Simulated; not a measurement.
# Which metal contacts 1T-SnS2? The Schottky-Mott estimate

If a metal and one layer of 1T-SnS2 lined up by their vacuum levels alone, the barrier for electrons would be the work function less the affinity, and that for holes the ionisation energy less the work function. What does that give for common contact metals?

**Method.** Plane waves with PAW datasets (the program's set soft_2), PBE. Layers: cell and atoms relaxed with a dispersion term, band edges read against the vacuum level. Here the gap is 1.57 eV, the ionisation energy 6.77 eV and the affinity 5.20 eV. Metals: relaxed slabs of 7 layers at the tabulated experimental lattice constant, Fermi-Dirac smearing of 0.1 eV, Ni with spin. Labels allow 0.1 eV either way.

The runs side by side:

| metal | work function (eV) | barrier for electrons (eV) | barrier for holes (eV) | by the rule |
| --- | --- | --- | --- | --- |
| Sc(0001) | 3.59 | −1.61 | 3.18 | no barrier for electrons |
| Al(111) | 4.03 | −1.17 | 2.74 | no barrier for electrons |
| Hf(0001) | 4.33 | −0.87 | 2.44 | no barrier for electrons |
| Ti(0001) | 4.37 | −0.83 | 2.40 | no barrier for electrons |
| Ag(111) | 4.49 | −0.71 | 2.28 | no barrier for electrons |
| Mo(110) | 4.56 | −0.64 | 2.21 | no barrier for electrons |
| Cu(111) | 4.82 | −0.38 | 1.95 | no barrier for electrons |
| W(110) | 4.84 | −0.36 | 1.93 | no barrier for electrons |
| Ru(0001) | 5.01 | −0.19 | 1.76 | no barrier for electrons |
| Ni(111) | 5.06 | −0.14 | 1.71 | no barrier for electrons |
| Pd(111) | 5.24 | 0.04 | 1.53 | at the conduction edge |
| Au(111) | 5.27 | 0.07 | 1.50 | at the conduction edge |
| Pt(111) | 5.71 | 0.51 | 1.06 | favours electrons |

**Answer.** By the rule the Fermi level lies over the conduction edge for 10, inside the gap for 3 and under the valence edge for 0 of the 13 metals. The middle of the gap lies 5.98 eV under the vacuum level: metals with a smaller work function favour electrons, those with a larger one holes. Worked for Cu(111): 4.82 − 5.20 = −0.38 eV and 6.77 − 4.82 = 1.95 eV, which add up to the gap, 1.57 eV.

What the numbers leave out: This is the limit without any interaction. A real contact lowers the metal's work function by compressing its electron tail, moves charge and can pin the Fermi level, so barriers at bonded contacts depend far less on the metal; van der Waals contacts come nearer to the rule. The layer is built from a prototype, and its stability was not tested. PBE gaps usually lie under quasiparticle gaps, which makes the two barriers together too small, and a missing barrier can be an artefact of that. Spin-orbit coupling is left out. The table is a selection: not every member that was run is listed.

Wall times in the study that this comes from, which may hold more runs than are used here, on shared hosts:

| run | level | formula | atoms | k-mesh | cutoff | hardware | runs | wall time |
| --- | --- | --- | --- | --- | --- | --- | --- | --- |
| cell relaxation | PBE-D3(BJ) | SnS2 | 3 | 12×12×1 | 420 eV | 2 threads of AMD EPYC 9R45 (Zen 5) | 1 | 11 s |
| SCF, bands and DOS | PBE-D3(BJ) | SnS2 | 3 | 18×18×1 | 420 eV | 2 threads of AMD EPYC 9R45 (Zen 5) | 1 | 3.8 s |
| SCF and bands | PBE-D3(BJ) | SnS2 | 3 | 18×18×1 | 420 eV | 2 threads of AMD EPYC 9R45 (Zen 5) | 2 | 4.1 s each |
| SCF | PBE | Sc | 7 | 14×14×1 | 420 eV to 1350 eV | 2 threads of Intel Xeon 6975P-C (Granite Rapids) | 3 | 40 s to 3.2 min each |
| SCF | LDA | Sc | 7 | 14×14×1 | 420 eV to 1061.2 eV | 2 threads of Intel Xeon 6975P-C (Granite Rapids) | 2 | 42 s to 3.1 min each |
| SCF | PBEsol | Sc | 7 | 14×14×1 | 420 eV | 2 threads of Intel Xeon 6975P-C (Granite Rapids) | 1 | 42 s |
| SCF | RPBE | Sc | 7 | 14×14×1 | 420 eV | 2 threads of Intel Xeon 6975P-C (Granite Rapids) | 1 | 43 s |
| SCF | r2SCAN | Sc | 7 | 14×14×1 | 500 eV | 2 threads of Intel Xeon 6975P-C (Granite Rapids) | 1 | 67 s |
| relaxation of atoms | PBE | Sc | 7 | 14×14×1 | 420 eV | 2 threads of Intel Xeon 6975P-C (Granite Rapids) | 1 | 50 s |
| SCF | PBE | Al | 7 | 16×16×1 | 420 eV to 570 eV | 2 threads of Arm Neoverse V2 | 3 | 8.6 to 12 s each |
| SCF | LDA | Al | 7 | 16×16×1 | 420 eV to 598.7 eV | 2 threads of Arm Neoverse V2 | 2 | 8.1 to 12 s each |
| SCF | PBEsol | Al | 7 | 16×16×1 | 420 eV | 2 threads of Arm Neoverse V2 | 1 | 7.6 s |
| SCF | RPBE | Al | 7 | 16×16×1 | 420 eV | 2 threads of Arm Neoverse V2 | 1 | 7.6 s |
| SCF | r2SCAN | Al | 7 | 16×16×1 | 500 eV | 2 threads of Arm Neoverse V2 | 1 | 16 s |
| relaxation of atoms | PBE | Al | 7 | 16×16×1 | 420 eV | 2 threads of Arm Neoverse V2 | 1 | 13 s |
| SCF | PBE | Hf | 7 | 15×15×1 | 420 eV to 1230 eV | 4 threads of Intel Xeon 6975P-C (Granite Rapids) | 3 | 51 s to 2.9 min each |
| SCF | LDA | Hf | 7 | 15×15×1 | 420 eV to 789.1 eV | 4 threads of Intel Xeon 6975P-C (Granite Rapids) | 2 | 45 to 48 s each |
| SCF | PBEsol | Hf | 7 | 15×15×1 | 420 eV | 4 threads of Intel Xeon 6975P-C (Granite Rapids) | 1 | 49 s |
| SCF | RPBE | Hf | 7 | 15×15×1 | 420 eV | 4 threads of Intel Xeon 6975P-C (Granite Rapids) | 1 | 49 s |
| SCF | r2SCAN | Hf | 7 | 15×15×1 | 500 eV | 4 threads of Intel Xeon 6975P-C (Granite Rapids) | 1 | 85 s |
| relaxation of atoms | PBE | Hf | 7 | 15×15×1 | 420 eV | 4 threads of Intel Xeon 6975P-C (Granite Rapids) | 1 | 2.8 min |
| SCF | PBE, spin-orbit | Hf | 7 | 15×15×1 | 420 eV | 4 threads of Intel Xeon 6975P-C (Granite Rapids) | 1 | 5.3 min |
| SCF | PBE | Ti | 7 | 16×16×1 | 420 eV to 1230 eV | 2 threads of Arm Neoverse N1 | 3 | 63 s to 7.6 min each |
| SCF | LDA | Ti | 7 | 16×16×1 | 420 eV to 1142.9 eV | 2 threads of Arm Neoverse N1 | 2 | 63 s to 6.5 min each |
| SCF | PBEsol | Ti | 7 | 16×16×1 | 420 eV | 2 threads of Arm Neoverse N1 | 1 | 62 s |
| SCF | RPBE | Ti | 7 | 16×16×1 | 420 eV | 2 threads of Arm Neoverse N1 | 1 | 60 s |
| SCF | r2SCAN | Ti | 7 | 16×16×1 | 500 eV | 2 threads of Arm Neoverse N1 | 1 | 2.1 min |
| relaxation of atoms | PBE | Ti | 7 | 16×16×1 | 420 eV | 2 threads of Arm Neoverse N1 | 1 | 3.1 min |
| SCF | PBE | various | 7 | 16×16×1 to 18×18×1 | 420 eV to 1800 eV | 4 threads of Arm Neoverse N1 | 24 | 37 s to 23 min each |
| SCF | LDA | various | 7 | 16×16×1 to 18×18×1 | 420 eV to 1251.7 eV | 4 threads of Arm Neoverse N1 | 16 | 36 s to 5.9 min each |
| SCF | PBEsol | various | 7 | 16×16×1 to 18×18×1 | 420 eV | 4 threads of Arm Neoverse N1 | 8 | 37 s to 1.7 min each |
| SCF | RPBE | various | 7 | 16×16×1 to 18×18×1 | 420 eV | 4 threads of Arm Neoverse N1 | 8 | 36 s to 1.7 min each |
| SCF | r2SCAN | various | 7 | 16×16×1 to 18×18×1 | 500 eV | 4 threads of Arm Neoverse N1 | 8 | 73 s to 3.1 min each |
| relaxation of atoms | PBE | various | 7 | 16×16×1 to 18×18×1 | 420 eV | 4 threads of Arm Neoverse N1 | 8 | 82 s to 4.4 min each |
| SCF | PBE, spin-orbit | various | 7 | 16×16×1 to 17×17×1 | 420 eV | 4 threads of Arm Neoverse N1 | 7 | 4.8 to 13 min each |
| SCF | PBE, spin-polarised | Ni | 7 | 19×19×1 | 420 eV to 1400 eV | 4 threads of Arm Neoverse N1 | 2 | 2.9 to 15 min each |
| SCF | LDA, spin-polarised | Ni | 7 | 19×19×1 | 420 eV to 1333.4 eV | 4 threads of Arm Neoverse N1 | 2 | 3.7 to 14 min each |
| SCF | PBEsol, spin-polarised | Ni | 7 | 19×19×1 | 420 eV | 4 threads of Arm Neoverse N1 | 1 | 2.9 min |
| SCF | RPBE, spin-polarised | Ni | 7 | 19×19×1 | 420 eV | 4 threads of Arm Neoverse N1 | 1 | 2.8 min |
| SCF | r2SCAN, spin-polarised | Ni | 7 | 19×19×1 | 500 eV | 4 threads of Arm Neoverse N1 | 1 | 34 min |
| relaxation of atoms | PBE, spin-polarised | Ni | 7 | 19×19×1 | 420 eV | 4 threads of Arm Neoverse N1 | 1 | 4.9 min |
